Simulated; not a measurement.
# Simulated STM of 1T-GeS2, 3 layers, AA, part 3 of 3

What would an STM show on 1T-GeS2, 3 layers, AA at several biases?

Plane-wave DFT, PBE-D3(BJ), built-in PAW (the session's first sound run).

So far. Step 2 (Relaxing the slab): The lattice constant a goes from 3.450 to 3.415 Å.

## Step 3: Images and spectra (continued)

Level of this step: plane-wave DFT, PBE-D3(BJ), built-in PAW; Tersoff-Hamann images.

Band density in the ca plane at fractional y = 0.000, with atoms of Ge within 0.2 Å of it.

Ten even steps from '0' (0.00 × 1e-2 Å⁻³) to '9' (3.94 × 1e-2 Å⁻³), each cell a mean:
```
00000000000000000000000231000000000000023100
00000000000000000001221001121100001122100122
00000000000000000024552102344310012454311245
00000000000000000136973112577520014787411368
00000000000000000137983112588520025897411369
00000000000000000125763102466410013676311257
00000000000000000012332101233200001233210233
00000000000000000000111010110000000011111111
00000000000000000000000361000000000000056100
```
Columns run along c (16.0 Å, from fractional 0.04 to 0.55 of the cell), rows up along a (3.4 Å). Atoms in or near the plane, at fractional coordinates: Ge at (0.32, 0.00), Ge at (0.50, 0.00).

Band density in the ca plane at fractional y = 0.000, with atoms of Ge within 0.2 Å of it.

Ten even steps from '0' (0.00 Å⁻³) to '9' (0.14 Å⁻³), each cell a mean:
```
00000000000000000000111342110000000011134111
00000000000000000012232112332110001223211232
00000000000000000134554213565421113455321355
00000000000000001258984213689631125887421368
00000000000000001368985213699742136897411369
00000000000000000246774213577531124676421357
00000000000000000123443212443210012344321244
00000000000000000001122111221100000112211121
00000000000000000000011582110000000001167210
```
Columns run along c (16.0 Å, from fractional 0.04 to 0.55 of the cell), rows up along a (3.4 Å). Atoms in or near the plane, at fractional coordinates: Ge at (0.32, 0.00), Ge at (0.50, 0.00).

Band density in the ca plane at fractional y = 0.000, with atoms of Ge within 0.2 Å of it.

Values in Å⁻³, 5 rows by 16 columns, each cell a mean:
```
0.00 0.00 0.00 0.00 0.00 0.00 0.01 0.04 0.06 0.06 0.03 0.01 0.02 0.05 0.06 0.06
0.00 0.00 0.00 0.00 0.00 0.00 0.05 0.12 0.06 0.09 0.10 0.03 0.07 0.12 0.05 0.11
0.00 0.00 0.00 0.00 0.00 0.01 0.07 0.17 0.06 0.10 0.15 0.04 0.10 0.15 0.05 0.13
0.00 0.00 0.00 0.00 0.00 0.00 0.04 0.09 0.06 0.08 0.08 0.02 0.05 0.10 0.05 0.09
0.00 0.00 0.00 0.00 0.00 0.00 0.01 0.03 0.08 0.05 0.02 0.01 0.01 0.04 0.08 0.05
```
Columns run along c (16.0 Å, from fractional 0.04 to 0.55 of the cell), rows up along a (3.4 Å). Atoms in or near the plane, at fractional coordinates: Ge at (0.32, 0.00), Ge at (0.50, 0.00).

Over the biases and setpoints the corrugation runs from 0.0098 to 0.54 Å.

## Step 4: Varying the input

A run with a changed input: it repeats the earlier run that gave the images with kpoints.mp_grid.grid from [24, 24, 1] to [5, 5, 1]; its output block differs too.

input.yaml

```yaml
crystal:
  lattice:
    - [3.4149817376, 0.0, 0.0]
    - [-1.7074908688, 2.9574609382, 0.0]
    - [0.0, 0.0, 31.3049739697]
  atoms:
    - { symbol: S, position: [0.6666666667, 0.3333333333, 0.2715223468] }
    - { symbol: Ge, position: [0.0, 0.0, 0.3161633622] }
    - { symbol: S, position: [0.3333333333, 0.6666666667, 0.3607373731] }
    - { symbol: S, position: [0.6666666667, 0.3333333333, 0.4554441521] }
    - { symbol: Ge, position: [0.0, 0.0, 0.5] }
    - { symbol: S, position: [0.3333333333, 0.6666666667, 0.5445558479] }
    - { symbol: S, position: [0.6666666667, 0.3333333333, 0.6392626269] }
    - { symbol: Ge, position: [0.0, 0.0, 0.6838366378] }
    - { symbol: S, position: [0.3333333333, 0.6666666667, 0.7284776532] }
kpoints:
  mp_grid: { grid: [5, 5, 1] }
hamiltonian:
  xc: pbe
  dispersion: d3bj
scf:
  occupations: { method: fermi_dirac, width: 0.05 }
  convergence: { dr2_threshold: 1.0e-09 }
  n_extra_bands: 16
efield:
  axis: 3
  dipole_correction: true
  ramp_position: 0.97
  ramp_width: 0.06
output:
  band_densities: [{ e_range: [-2.0, 0] }, { e_range: [0, 2.0] }]
  write_potential: true
  write_density: true
  volumetric_format: npy
```

On the command line:

```console
$ dft run input.yaml --threads 2 --pin off --max-ram 3072MiB --backend cpu --events-out ev --progress --plain --runs-dir out
```

Numbers of over 12 decimals in the logs are rounded to 6 here.

Log:

```text
[...]
Crystal: 9 atoms, lattice volume = 316.170 Å³
Basis set: ecut = 420 eV, 6165 PW (Γ)
Bands: 55, of which v1, the nominal top of the filled ones, is band 39 counted from 1 (38 counted from 0)
Symmetry: 6 space group operations
k-points: 5 of 25 (time reversal used)
[...]
SCF iter   1: F=—  HF=-18301.517173 eV  |F-HF|=—  |Δ(HF+E_count)|=         —  Δρ=1.77e-3  dr2=3.53e-2  ethr=1.77e-3  p=0.000 e·Å  D=6.94e-14 V/Å  ΔV_dip=-0.00 eV  dr2_dipole=5.20e-8  V_vac-E_F(+/−)=5.86/5.86 eV  ⟨swp⟩=7.0  Hψ=1260  notcnv=0  defer=18
[...]
SCF iter  12: F=-18301.517956 eV  HF=-18301.517956 eV  |F-HF|=1.71e-10  |Δ(HF+E_count)|=  7.71e-10  Δρ=2.39e-7  dr2=1.74e-10  ethr=1.28e-12  p=-0.000 e·Å  D=-2.60e-7 V/Å  ΔV_dip=0.00 eV  dr2_dipole=1.14e-12  V_vac-E_F(+/−)=5.94/5.94 eV  ⟨swp⟩=13.6  Hψ=1078  notcnv=0
SCF 1 converged in 12 iterations: F = -18301.517956 eV  dr2 = 1.74e-10
[...]
SCF converged after 12 iterations
Free energy (F): -18301.517956 eV
[...]
Internal energy: -18301.517854 eV  (E = F + TS)
E sigma→0 (E₀):  -18301.517905 eV
Entropy (-TS):   -0.000101 eV (-0.011 meV/atom)
Fermi energy:    1.309553 eV
Dipole field:    D = 0.000001 V/Å  (p = 0.000002 e·Å, saw-weighted, corrected)
Work function:   Φ+ = 5.9389 eV   Φ− = 5.9389 eV
[...]
--- Band table (eV; the first three rows and the last of 5) ---
  k-point 0: bands = [... 35 lower, 0.6643, 0.6643, 0.6908, 0.6908, 2.9857, 3.3666, 3.7285, 4.9134, ... 12 higher]
  k-point 1: bands = [... 35 lower, 0.5395, 0.7155, 0.8072, 0.8724, 3.1557, 3.3398, 3.5038, 5.6919, ... 12 higher]
  k-point 2: bands = [... 35 lower, 0.1294, 0.3378, 0.4607, 0.5583, 1.7342, 1.9005, 2.0111, 5.6123, ... 12 higher]
  k-point 4: bands = [... 35 lower, -0.2598, -0.0821, 0.0968, 0.2916, 2.6310, 2.8095, 2.9571, 6.4338, ... 12 higher]
--- Band densities, each state counted as filled ---
  window                                       electrons  max residual (eV)  cut levels
  e_range: [-2, 0]                             11.680000             3.5e-6           0
  e_range: [0, 2]                               4.400000             1.1e-4           0
```

Run time: 5.7 s. Hardware: 2 threads of Arm Neoverse V2, shared host; peak memory 0.51 GiB; 11 s of CPU time.

| quantity | this run | earlier run | difference |
| --- | --- | --- | --- |
| decay constant at -2 V (Å⁻¹) | 1.485 | 1.482 | 0.0030 |
| corrugation at -2 V, setpoint from 2.5 Å (Å) | 0.5530 | 0.5356 | 0.017 |
| decay constant at +2 V (Å⁻¹) | 1.242 | 1.365 | -0.12 |
| corrugation at +2 V, setpoint from 2.5 Å (Å) | 0.1009 | 0.1416 | -0.041 |

What moves beyond 0.01 in its unit (for the dipole 0.5 % and 5e-5 e·Å, for corrugations under 0.1 Å a tenth of their size): decay constant at +2 V (-0.123 Å⁻¹), corrugation at +2 V, setpoint from 2.5 Å (-0.0406 Å) and corrugation at -2 V, setpoint from 2.5 Å (+0.0174 Å).

The change shows in the results, which are not taken further.

## Step 5: The same run with other settings

This step: plane-wave DFT, PBE-D3(BJ), built-in PAW; Tersoff-Hamann images, but for the change named below.

Another changed input: it repeats the earlier run that gave the images with scf.occupations.width from 0.05 removed, scf.occupations.method from fermi_dirac to tetrahedron_uncorrected and hamiltonian.dispersion from d3bj to d3bjatm; its output block differs too.

Changes to input.yaml since step 4:

```diff
@@ -16,8 +16,8 @@
 kpoints:
-  mp_grid: { grid: [5, 5, 1] }
+  mp_grid: { grid: [24, 24, 1] }
 hamiltonian:
   xc: pbe
-  dispersion: d3bj
+  dispersion: d3bjatm
 scf:
-  occupations: { method: fermi_dirac, width: 0.05 }
+  occupations: { method: tetrahedron_uncorrected }
   convergence: { dr2_threshold: 1.0e-09 }
```

Log:

```text
[...]
Crystal: 9 atoms, lattice volume = 316.170 Å³
Basis set: ecut = 420 eV, 6165 PW (Γ)
Bands: 55, of which v1, the nominal top of the filled ones, is band 39 counted from 1 (38 counted from 0)
Symmetry: 6 space group operations
k-points: 61 of 576 (time reversal used)
[...]
SCF iter   1: F=—  HF=-18301.527856 eV  |F-HF|=—  |Δ(HF+E_count)|=         —  Δρ=1.60e-3  dr2=3.26e-2  ethr=1.77e-3  p=0.000 e·Å  D=6.94e-14 V/Å  ΔV_dip=-0.00 eV  dr2_dipole=7.56e-11  V_vac-E_F(+/−)=6.27/6.27 eV  ⟨swp⟩=7.6  Hψ=15792  notcnv=0  defer=166
[...]
SCF iter  11: F=-18301.529022 eV  HF=-18301.529022 eV  |F-HF|=4.73e-11  |Δ(HF+E_count)|=  7.28e-10  Δρ=2.69e-7  dr2=3.24e-10  ethr=1.28e-12  p=0.000 e·Å  D=1.03e-6 V/Å  ΔV_dip=-0.00 eV  dr2_dipole=1.17e-10  V_vac-E_F(+/−)=6.37/6.37 eV  ⟨swp⟩=9.5  Hψ=11616  notcnv=0
SCF 1 converged in 11 iterations: F = -18301.529022 eV  dr2 = 3.24e-10
[...]
SCF converged after 11 iterations
Stability not checked: this state was not tested for a lower state beside it, because the mixer in use, unlike msr1, does not test its closes by its own steps (another_mixer; see scf.mixing.algorithm and scf.lower_state_search)
Free energy (F): -18301.529022 eV
[...]
Internal energy: -18301.529022 eV  (E = F + TS)
E sigma→0 (E₀):  -18301.529022 eV
Fermi energy:    0.885685 eV
Dipole field:    D = -0.000011 V/Å  (p = -0.000018 e·Å, saw-weighted, corrected)
Work function:   Φ+ = 6.3673 eV   Φ− = 6.3669 eV
[...]
--- Band table (eV; the first three rows and the last of 61) ---
  k-point 0: bands = [... 35 lower, 0.6516, 0.6516, 0.6776, 0.6776, 2.9767, 3.3582, 3.7189, 4.9041, ... 12 higher]
  k-point 1: bands = [... 35 lower, 0.6157, 0.6615, 0.7170, 0.7440, 3.1342, 3.4629, 3.7699, 5.0385, ... 12 higher]
  k-point 2: bands = [... 35 lower, 0.5411, 0.7400, 0.8016, 0.8349, 3.4512, 3.6509, 3.8232, 5.2939, ... 12 higher]
  k-point 60: bands = [... 35 lower, -0.1881, -0.1881, 0.1876, 0.1876, 2.5286, 2.9196, 3.3141, 6.3922, ... 12 higher]
--- Band densities, each state counted as filled ---
  window                                       electrons  max residual (eV)  cut levels
  e_range: [-2, 0]                             14.569444             4.2e-6           0
  e_range: [0, 2]                               2.892361             1.8e-5           0
```

Wall time 59 s (2 threads); peak memory 1.3 GiB.

Numbers from this step:

- gap on the k-mesh: 0.6750 eV
- dipole along the normal: -1.85e-5 e·Å
- decay constant at -2 V: 1.483 Å⁻¹
- decay constant at +2 V: 1.492 Å⁻¹
- ionisation energy, upper face: 6.367 eV
- electron affinity, upper face: 5.692 eV

Tip height over the top atom over a1 and a2. Constant current at the density 6.865e-04 e/Å^3, sample bias -2 V.

Ten even steps from '_' (2.22 Å) to '@' (2.73 Å):
```
____..::--==++++****########****++++==--::..____
__..::--==++****##############****++==--::..____
..::--==++**####%%%%%%%%%%%%####**++==--::......
::--==++**####%%%%@@@@@@%%%%####**++==--::......
--==++**####%%@@@@@@@@@@@@%%####**++==--::....::
==++**####%%@@@@@@@@@@@@@@%%####**++==--::..::--
==++**##%%@@@@@@@@@@@@@@@@%%##**++==--::::::::--
++**##%%%%@@@@@@@@@@@@@@%%%%##**++==--::::::--==
++**##%%@@@@@@@@@@@@@@@@%%##**++==--::::::::--==
**####%%@@@@@@@@@@@@@@%%####**++--::::..::::--++
**####%%@@@@@@@@@@@@%%####**++==--::....::--==++
**####%%%%@@@@@@%%%%####**++==--::......::--==++
**####%%%%%%%%%%%%####**++==--::..____..::--==++
****##############****++==--::..______..::--==++
++****########****++++==--::..________..::--==++
++++**********++++==----::..__________..::----==
==++++++++++++====--::::..____________..::::--==
==============----::::....__________....::::----
--------------::::::....................::::::--
::::::::::::::::::::::::::::::::::::::::::::::::
..............::::::::------------::::::::......
______......::::------==========------::::......
______....::----====++++++++++++====----::....__
______..::--====++++**********++++====--::..____
```
Columns: a1 from 0 to 0.958; rows upwards: a2 from 0 to 0.958.

Tip height over the top atom over a1 and a2. Constant current at the density 9.445e-05 e/Å^3, sample bias +2 V.

Values in Å, 12 rows by 16 columns, each cell a mean:
```
2.44 2.45 2.46 2.47 2.49 2.49 2.49 2.50 2.50 2.49 2.49 2.48 2.47 2.46 2.44 2.44
2.46 2.46 2.47 2.47 2.46 2.45 2.45 2.45 2.45 2.46 2.47 2.47 2.47 2.46 2.45 2.45
2.48 2.48 2.47 2.45 2.42 2.41 2.40 2.40 2.43 2.45 2.47 2.48 2.48 2.49 2.48 2.48
2.50 2.49 2.46 2.43 2.39 2.37 2.38 2.40 2.44 2.47 2.50 2.51 2.52 2.52 2.52 2.51
2.52 2.49 2.45 2.42 2.38 2.38 2.40 2.44 2.48 2.51 2.53 2.54 2.55 2.55 2.55 2.54
2.52 2.49 2.45 2.43 2.41 2.42 2.46 2.49 2.52 2.55 2.56 2.57 2.57 2.57 2.56 2.55
2.52 2.49 2.46 2.45 2.45 2.47 2.50 2.53 2.56 2.57 2.59 2.59 2.59 2.58 2.57 2.55
2.51 2.49 2.47 2.47 2.48 2.50 2.53 2.55 2.58 2.59 2.59 2.60 2.59 2.58 2.56 2.54
2.49 2.48 2.47 2.47 2.49 2.52 2.54 2.56 2.58 2.59 2.59 2.59 2.58 2.57 2.54 2.52
2.47 2.46 2.46 2.47 2.50 2.52 2.55 2.56 2.58 2.58 2.58 2.57 2.56 2.54 2.51 2.49
2.44 2.44 2.45 2.47 2.50 2.52 2.54 2.56 2.56 2.57 2.56 2.55 2.53 2.51 2.48 2.46
2.43 2.44 2.45 2.47 2.50 2.51 2.53 2.53 2.54 2.54 2.53 2.51 2.49 2.48 2.45 2.44
```
Columns: a1 from 0 to 0.958; rows upwards: a2 from 0 to 0.958.

| quantity | this run | earlier run | difference |
| --- | --- | --- | --- |
| decay constant at -2 V (Å⁻¹) | 1.483 | 1.482 | 0.0018 |
| corrugation at -2 V, setpoint from 2.5 Å (Å) | 0.5062 | 0.5356 | -0.029 |
| decay constant at +2 V (Å⁻¹) | 1.492 | 1.365 | 0.13 |
| corrugation at +2 V, setpoint from 2.5 Å (Å) | 0.2309 | 0.1416 | 0.089 |

What moves beyond 0.01 in its unit (for the dipole 0.5 % and 5e-5 e·Å, for corrugations under 0.1 Å a tenth of their size): decay constant at +2 V (+0.127 Å⁻¹), corrugation at +2 V, setpoint from 2.5 Å (+0.0893 Å) and corrugation at -2 V, setpoint from 2.5 Å (-0.0294 Å).

## Step 6: Results

| Item | Value |
| --- | --- |
| filled states, sample bias -0.8 V, setpoint the mean density at 2.5 Å | corrugation 0.54 Å, highest over S |
| filled states, sample bias -0.8 V, setpoint the mean density at 4 Å | corrugation 0.14 Å, highest over S |
| filled states, sample bias -2 V, setpoint the mean density at 2.5 Å | corrugation 0.54 Å, highest over S |
| filled states, sample bias -2 V, setpoint the mean density at 4 Å | corrugation 0.19 Å, highest over S |
| filled states, sample bias -3 V, setpoint the mean density at 2.5 Å | corrugation 0.49 Å, highest over S |
| filled states, sample bias -3 V, setpoint the mean density at 4 Å | corrugation 0.18 Å, highest over S |
| empty states, sample bias +0.8 V, setpoint the mean density at 2.5 Å | corrugation 0.40 Å, highest 2.0 Å off the nearest upper atom (S) |
| empty states, sample bias +0.8 V, setpoint the mean density at 4 Å | corrugation 0.41 Å, highest 2.0 Å off the nearest upper atom (S) |
| empty states, sample bias +2 V, setpoint the mean density at 2.5 Å | corrugation 0.14 Å, highest 1.5 Å off the nearest upper atom (S) |
| empty states, sample bias +2 V, setpoint the mean density at 4 Å | corrugation 0.24 Å, highest 2.0 Å off the nearest upper atom (S) |
| empty states, sample bias +3 V, setpoint the mean density at 2.5 Å | corrugation 0.090 Å, highest over S |
| empty states, sample bias +3 V, setpoint the mean density at 4 Å | corrugation 0.0098 Å, too flat to name a site |

What this shows: The bright spots lie over S in the filled states and over a site between the upper atoms or, by bias and height, over S in the empty states, with corrugations from 0.0098 to 0.54 Å. Atoms moved by up to 1.5 Å in the relaxation, so the end structure is to be read from its coordinates and not from the name. Between 3 and 5 Å the density falls as exp(−2κz) with κ from 1.06 to 1.55 Å⁻¹, so the current drops by a factor of 8.4 to 22 per ångström. Biases count from the Fermi level of the run, which lies in the gap, so windows that don't reach a band edge give no image. The Tersoff-Hamann model takes an s-wave tip and leaves out forces between tip and sample. Images nearer than 3 Å are at the edge of what it can describe. Spin-orbit coupling is left out.

[Logs are printed without paths, hosts, clocks, repeated set-up lines and the standing remarks that a program may print on its own settings, such as how far it seeks lower states.]

[Hosts, paths, dates, database ids (printed as entryN), source tags and the programs' standing remarks are cut or masked in the printed files.]
